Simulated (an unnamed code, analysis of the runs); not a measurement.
# Scatterers in a linear Sb chain, part 2 of 2

Aim: how strongly do single defects scatter electrons in this chain?

unnamed code; DFT LDA, plane waves, PAW; relaxation of a chain's period (the session's first sound run).

So far, transmission at the energy nearest the Fermi level, one spin: step 5 (the open system, defect one Sb replaced by C) 2.36.

### Step 7. The open system, defect one atom moved sideways, not relaxed

This step: DFT LDA, plane waves, PAW; transmission of a junction in a chain (unnamed code).

System of this step: linear Sb chain, one atom moved sideways, not relaxed. The cell holds 12 atoms: 12 Sb. Its edges and angles: a = 7.500 Å, b = 7.500 Å, c = 31.850 Å, α = 90.0°, β = 90.0°, γ = 90.0°. Regions: held atoms, 8 atoms (8 Sb); free atoms, 4 atoms (4 Sb). Vacuum lies along a and b. The structure's axis is c.

The transmission is computed for this geometry in the same way.

File input.yaml:

```yaml
crystal:
  lattice:
    - [7.5, 0.0, 0.0]
    - [0.0, 7.5, 0.0]
    - [0.0, 0.0, 31.8502781646]
  atoms:
    - { symbol: Sb, position: [0.5, 0.5, 0.0] }
    - { symbol: Sb, position: [0.5, 0.5, 0.083333333] }
    - { symbol: Sb, position: [0.5, 0.5, 0.166666667] }
    - { symbol: Sb, position: [0.5, 0.5, 0.25] }
    - { symbol: Sb, position: [0.5, 0.5, 0.333333333] }
    - { symbol: Sb, position: [0.5, 0.5, 0.416666667] }
    - { symbol: Sb, position: [0.553333333, 0.5, 0.5] }
    - { symbol: Sb, position: [0.5, 0.5, 0.583333333] }
    - { symbol: Sb, position: [0.5, 0.5, 0.666666667] }
    - { symbol: Sb, position: [0.5, 0.5, 0.75] }
    - { symbol: Sb, position: [0.5, 0.5, 0.833333333] }
    - { symbol: Sb, position: [0.5, 0.5, 0.916666667] }
kpoints:
  mp_grid: { grid: [1, 1, 4] }
scf:
  occupations: { method: fermi_dirac, width: 0.05 }
hamiltonian:
  xc: lda
output:
  transmission:
    e_range: [-2, 2]
    de: 0.035
    kmesh: [1, 1]
    reduced_basis: true
    leads: [[11, 0]]
  dos: { projected: true, e_range: [-4, 3] }
  write_potential: true
  write_density: true
  volumetric_format: npy
```

Launch:

```
$ dft run input.yaml --threads 4 --pin off --max-ram 8192MiB --backend cpu --events-out ev --progress --plain --runs-dir out
```

The job ended after 43 s (4 threads of Intel Xeon Platinum 8375C at 2.90GHz (Ice Lake), shared host; peak memory 2.4 GiB; 2.6 min of CPU time).

This step gave:

| Property | Result |
| --- | --- |
| energy at zero smearing | -76012.0238 eV |
| transmission at the energy nearest the Fermi level, one spin | 2.998 |
| step of the lead's Hamiltonian | 2.9 meV |
| conductance of the junction | 2.998 G₀ |

Table of transmission, one spin by energy, zero at the Fermi level:

energy (eV), transmission, one spin and a bar from the least value:
```
   -2.000       0.96 #
   -1.895       0.93 
   -1.790       2.21 ###################
   -1.685       2.64 #########################
   -1.615       2.74 ##########################
   -1.510       2.83 ############################
   -1.405       2.89 ############################
   -1.300       2.92 #############################
   -1.195       2.94 #############################
   -1.090       2.96 #############################
   -0.985       2.97 ##############################
   -0.915       2.98 ##############################
   -0.810       2.98 ##############################
   -0.705       2.99 ##############################
   -0.600       2.99 ##############################
   -0.495       3.00 ##############################
   -0.390       3.00 ##############################
   -0.285       3.00 ##############################
   -0.215       3.00 ##############################
   -0.110       3.00 ##############################
   -0.040       3.00 ##############################
   -0.005       3.00 ##############################
    0.100       3.00 ##############################
    0.205       3.00 ##############################
    0.310       3.00 ##############################
    0.415       2.99 ##############################
    0.485       2.99 ##############################
    0.590       2.99 ##############################
    0.695       2.99 ##############################
    0.800       2.99 ##############################
    0.905       2.98 ##############################
    1.010       2.98 ##############################
    1.115       2.98 ##############################
    1.185       2.97 ##############################
    1.290       2.97 ##############################
    1.395       2.96 #############################
    1.500       2.94 #############################
    1.605       2.93 #############################
    1.710       2.90 #############################
    1.815       2.87 ############################
    1.885       2.83 ############################
```

Open channels of the lead, one spin against energy, zero at the Fermi level:

energy (eV), open channels of the lead, one spin and a bar from the least value:
```
   -2.000       1.00 
   -1.790       3.00 ##############################
   -1.615       3.00 ##############################
   -1.405       3.00 ##############################
   -1.195       3.00 ##############################
   -0.985       3.00 ##############################
   -0.810       3.00 ##############################
   -0.600       3.00 ##############################
   -0.390       3.00 ##############################
   -0.215       3.00 ##############################
   -0.005       3.00 ##############################
    0.205       3.00 ##############################
    0.415       3.00 ##############################
    0.590       3.00 ##############################
    0.800       3.00 ##############################
    1.010       3.00 ##############################
    1.185       3.00 ##############################
    1.395       3.00 ##############################
    1.605       3.00 ##############################
    1.815       3.00 ##############################
```

Projected DOS an atom over height of the atomic layer and energy from the Fermi level. Layers: Sb Sb Sb Sb Sb Sb Sb Sb Sb Sb Sb Sb (hydrogen named only where alone); broadened by a Gaussian of 0.15 eV, since few k-points sample the long cell.

Ten even steps from '0' (0.12 states/eV) to '9' (2.24 states/eV), each cell a mean:
```
332233333223
222222222222
233223332233
233223332233
222222322222
333333333333
333333333333
232323332323
343434443434
434434443443
445445554454
666566666566
999998789999
667765456776
111111111111
000000000000
000000000000
000000000000
000000000000
000000000000
000000000000
000000000000
```
Columns: height of the atomic layer (Å) from 0 to 29.2; rows upwards: energy from the Fermi level (eV) from -3.98 to 1.47.

The conductance is 3.00 G₀, with 3 channels a spin open in the lead. The lead's Hamiltonian steps by 2.9 meV, which the program lets pass, though it counts in the error estimate.

### Step 8. Landauer integrals

This step: Landauer integrals over the computed T(E), interpolated linearly between its energies (analysis of the runs above).

Numbers from this step:

```yaml
conductance_at_300_k_interpolated_from_t_e: 2.998 G₀
thermopower_at_300_k: 0.002581 μV/K
lorenz_number_over_l0: 0.9994
```

T(E) held rigid; rough near sharp steps of T(E). The conductance at 300 K by shift of the leads' level:

```csv
shift of the leads' level (eV),conductance at 300 K (G₀)
-1.6,2.75
-1.4,2.89
-1.2,2.94
-1.0,2.97
-0.8,2.98
-0.6,2.99
-0.4,3.00
-0.2,3.00
0.0,3.00
0.2,3.00
0.4,2.99
0.6,2.99
0.8,2.99
1.0,2.98
1.2,2.97
1.4,2.96
1.6,2.93
```

T(E) held rigid; rough near sharp steps of T(E). Table of thermopower at 300 K by shift of the leads' level:

```csv
shift of the leads' level (eV),thermopower at 300 K (μV/K)
-1.6,-3.18
-1.4,-1.03
-1.2,-0.460
-1.0,-0.254
-0.8,-0.150
-0.6,-0.0736
-0.4,-0.0287
-0.2,-0.00809
0.0,0.00258
0.2,0.0348
0.4,-0.166
0.6,0.0408
0.8,0.0647
1.0,0.0919
1.2,0.146
1.4,0.257
1.6,0.485
```

The two levels move by half the bias each and T(E) is held rigid. Table of current from the zero-bias T(E) by bias:

```csv
bias (V),current from the zero-bias T(E) (μA)
0.000,0
0.100,23.2
0.200,46.5
0.300,69.7
0.400,92.9
0.500,116
0.600,139
0.700,163
0.800,186
0.900,209
1.000,232
1.100,255
1.200,279
1.300,302
1.400,325
1.500,348
1.600,371
1.700,394
1.800,417
1.900,440
2.000,464
```

The thermopower is 0.00258 μV/K. The Lorenz ratio is 1.00, where the Wiedemann-Franz law gives 1. Moving the level by up to 0.1 eV either way gives -0.0022 to 0.0074 μV/K.

### Step 9. Relaxing the junction, 14 atoms

This step: DFT LDA, plane waves, PAW; relaxation of a junction in a chain, ends held (unnamed code).

System of this step: linear Sb chain, OH placed at the side, bridge site. The cell holds 14 atoms: 12 Sb, 1 O and 1 H. Its edges and angles: a = 7.500 Å, b = 7.500 Å, c = 31.850 Å, α = 90.0°, β = 90.0°, γ = 90.0°. Regions: held atoms, 7 atoms (7 Sb); free atoms, 7 atoms (5 Sb, 1 O and 1 H). Vacuum lies along a and b. The structure's axis is c.

7 atoms at the defect are free to relax, while 7 stay where the perfect chain has them, so that the ends still repeat as a lead.

File input.yaml:

```yaml
crystal:
  lattice:
    - [7.5, 0.0, 0.0]
    - [0.0, 7.5, 0.0]
    - [0.0, 0.0, 31.8502781646]
  atoms:
    - { symbol: Sb, position: [0.5, 0.5, 0.0] }
    - { symbol: Sb, position: [0.5, 0.5, 0.083333333] }
    - { symbol: Sb, position: [0.5, 0.5, 0.166666667] }
    - { symbol: Sb, position: [0.5, 0.5, 0.25] }
    - { symbol: Sb, position: [0.5, 0.5, 0.333333333] }
    - { symbol: Sb, position: [0.5, 0.5, 0.416666667] }
    - { symbol: Sb, position: [0.5, 0.5, 0.5] }
    - { symbol: Sb, position: [0.5, 0.5, 0.583333333] }
    - { symbol: Sb, position: [0.5, 0.5, 0.666666667] }
    - { symbol: Sb, position: [0.5, 0.5, 0.75] }
    - { symbol: Sb, position: [0.5, 0.5, 0.833333333] }
    - { symbol: Sb, position: [0.5, 0.5, 0.916666667] }
    - { symbol: O, position: [0.5, 0.701463929, 0.540586773], spin: 0.3 }
    - { symbol: H, position: [0.5, 0.830797263, 0.556285223] }
magnetization:
  spin_polarized: true
kpoints:
  mp_grid: { grid: [1, 1, 2] }
scf:
  occupations: { method: fermi_dirac, width: 0.05 }
hamiltonian:
  xc: lda
relax:
  constraints: [{ sites: [0, 1, 2, 3, 9, 10, 11] }]
  f_tol: 0.03
  max_steps: 40
```

Wall time 11 min (4 threads); peak memory 3.6 GiB.

The run stopped without converging, so none of its numbers is a property of the system.

The program's message: “Error: geometry relaxation did not converge after 40 steps: max|allowed force component| = 5.41e-1 eV/Å (threshold 3.0e-2). Raise `relax.max_steps` over both its present limit and 40, loosen `relax.f_ …”

### Step 10. A varied input: output.transmission.reduced_basis = false

This step: DFT LDA, plane waves, PAW; transmission of a junction in a chain; changed: output.transmission.reduced_basis = false (unnamed code).

System of this step: linear Sb chain, one Sb replaced by C. The cell holds 12 atoms: 11 Sb and 1 C. Its edges and angles: a = 7.500 Å, b = 7.500 Å, c = 30.716 Å, α = 90.0°, β = 90.0°, γ = 90.0°. Regions: held atoms, 7 atoms (7 Sb); free atoms, 5 atoms (4 Sb and 1 C). Vacuum lies along a and b. The structure's axis is c.

The atoms of the transmission run (one Sb replaced by C) are kept and the input is varied, to see whether the result depends on it. The ELF is not written this time.

File input.yaml:

```yaml
crystal:
  lattice:
    - [7.5, 0.0, 0.0]
    - [0.0, 7.5, 0.0]
    - [0.0, 0.0, 30.7162781646]
  atoms:
    - { symbol: Sb, position: [0.5, 0.5, 0.0] }
    - { symbol: Sb, position: [0.5, 0.5, 0.086409878] }
    - { symbol: Sb, position: [0.5, 0.5, 0.172819756] }
    - { symbol: Sb, position: [0.5, 0.5, 0.259229634] }
    - { symbol: Sb, position: [0.5, 0.5, 0.3441312272] }
    - { symbol: Sb, position: [0.5, 0.5, 0.4369110671] }
    - { symbol: C, position: [0.5, 0.5, 0.5] }
    - { symbol: Sb, position: [0.5, 0.5, 0.5630889329] }
    - { symbol: Sb, position: [0.5, 0.5, 0.6558687728] }
    - { symbol: Sb, position: [0.5, 0.5, 0.740770366] }
    - { symbol: Sb, position: [0.5, 0.5, 0.827180244] }
    - { symbol: Sb, position: [0.5, 0.5, 0.913590122] }
kpoints:
  mp_grid: { grid: [1, 1, 4] }
scf:
  occupations: { method: fermi_dirac, width: 0.05 }
hamiltonian:
  xc: lda
output:
  transmission:
    e_range: [-2, 2]
    de: 0.035
    kmesh: [1, 1]
    reduced_basis: false
    leads: [[11, 0]]
  dos: { projected: true, e_range: [-4, 3] }
  write_potential: true
  write_density: true
  volumetric_format: npy
```

Run time: 4 min. Hardware: 4 threads; peak memory 3.9 GiB; 15 min of CPU time.

This step gave:

```
energy at zero smearing                                      : -69916.8843 eV
transmission at the energy nearest the Fermi level, one spin : 2.361
step of the lead's Hamiltonian                               : 72.8 meV
conductance of the junction                                  : 2.357 G₀
```

Transmission, one spin against energy, zero at the Fermi level:

```csv
energy (eV),"transmission, one spin"
-2.00,0.621
-1.90,0.603
-1.79,0.779
-1.69,0.806
-1.58,0.840
-1.48,0.883
-1.37,0.919
-1.23,0.952
-1.12,0.980
-1.02,1.03
-0.92,1.11
-0.81,1.24
-0.70,1.41
-0.60,1.64
-0.49,1.88
-0.39,2.09
-0.28,2.24
-0.18,2.33
-0.07,2.36
-0.04,2.36
-0.01,2.36
0.07,2.35
0.17,2.31
0.28,2.24
0.38,2.16
0.48,2.07
0.59,1.98
0.69,1.90
0.80,1.83
0.91,1.79
1.01,1.75
1.11,1.73
1.22,1.72
1.36,1.70
1.47,1.68
1.57,1.63
1.68,1.56
1.78,1.44
1.89,1.27
1.99,1.04
```

The open channels of the lead, one spin by energy, zero at the Fermi level:

energy (eV), open channels of the lead, one spin and a bar from the least value:
```
   -2.000       1.00 
   -1.895       1.00 
   -1.790       3.00 ##############################
   -1.685       3.00 ##############################
   -1.615       3.00 ##############################
   -1.510       3.00 ##############################
   -1.405       3.00 ##############################
   -1.300       3.00 ##############################
   -1.195       3.00 ##############################
   -1.090       3.00 ##############################
   -0.985       3.00 ##############################
   -0.915       3.00 ##############################
   -0.810       3.00 ##############################
   -0.705       3.00 ##############################
   -0.600       3.00 ##############################
   -0.495       3.00 ##############################
   -0.390       3.00 ##############################
   -0.285       3.00 ##############################
   -0.215       3.00 ##############################
   -0.110       3.00 ##############################
   -0.005       3.00 ##############################
    0.100       3.00 ##############################
    0.205       3.00 ##############################
    0.310       3.00 ##############################
    0.415       3.00 ##############################
    0.485       3.00 ##############################
    0.590       3.00 ##############################
    0.695       3.00 ##############################
    0.800       3.00 ##############################
    0.905       3.00 ##############################
    1.010       3.00 ##############################
    1.115       3.00 ##############################
    1.185       3.00 ##############################
    1.290       3.00 ##############################
    1.395       3.00 ##############################
    1.500       3.00 ##############################
    1.605       3.00 ##############################
    1.710       3.00 ##############################
    1.815       3.00 ##############################
    1.885       3.00 ##############################
```

It took 4 min against 37 s for the run it varies, and the conductance is 2.36 G₀ against 2.36 G₀.

The transmission at the energy nearest the Fermi level, one spin, channels at the energy nearest the Fermi level, one spin, step of the lead's Hamiltonian and conductance of the junction stay within 0.2 % plus 0.001 of the run it varies.

### Step 11. Summary of results

```
conductance of the perfect wire                   : 3.00 G₀
conductance, one Sb replaced by C                 : 2.36 G₀
thermopower, one Sb replaced by C                 : 0.322 μV/K
conductance, one atom moved sideways, not relaxed : 3.00 G₀
thermopower, one atom moved sideways, not relaxed : 0.00258 μV/K
```

In words: The lowest conductance comes with one Sb replaced by C (2.36 G₀) and the highest with one atom moved sideways, not relaxed (3.00 G₀). With one Sb replaced by C, 79 % of the conductance of that run's own lead (3.00 G₀) is left. With one atom moved sideways, not relaxed, 100 % of the conductance of that run's own lead (3.00 G₀) is left, so it scatters little at the Fermi level. Transport is coherent and elastic here: the atoms are frozen, so scattering by vibrations plays no part. The free region is short: held atoms still bear up to 0.5 eV/Å after a relaxation. Spin-orbit coupling is left out, which matters for the bands of heavy atoms. In 2 runs the program finds the step of the lead's Hamiltonian too large, so longer leads may change the transmission. A cell with an odd number of electrons ran without spin; a level of the scatterer near the Fermi level could split if spin were allowed. The lead's cell of one atom keeps the chain straight and evenly spaced; a zigzag or dimerised form may lie lower.

[Logs are printed without paths, hosts, clocks, repeated set-up lines and the standing remarks that a program may print on its own settings, such as how far it seeks lower states.]

[Hosts, paths, dates, database ids (printed as entryN), source tags and the programs' standing remarks are cut or masked in the printed files.]
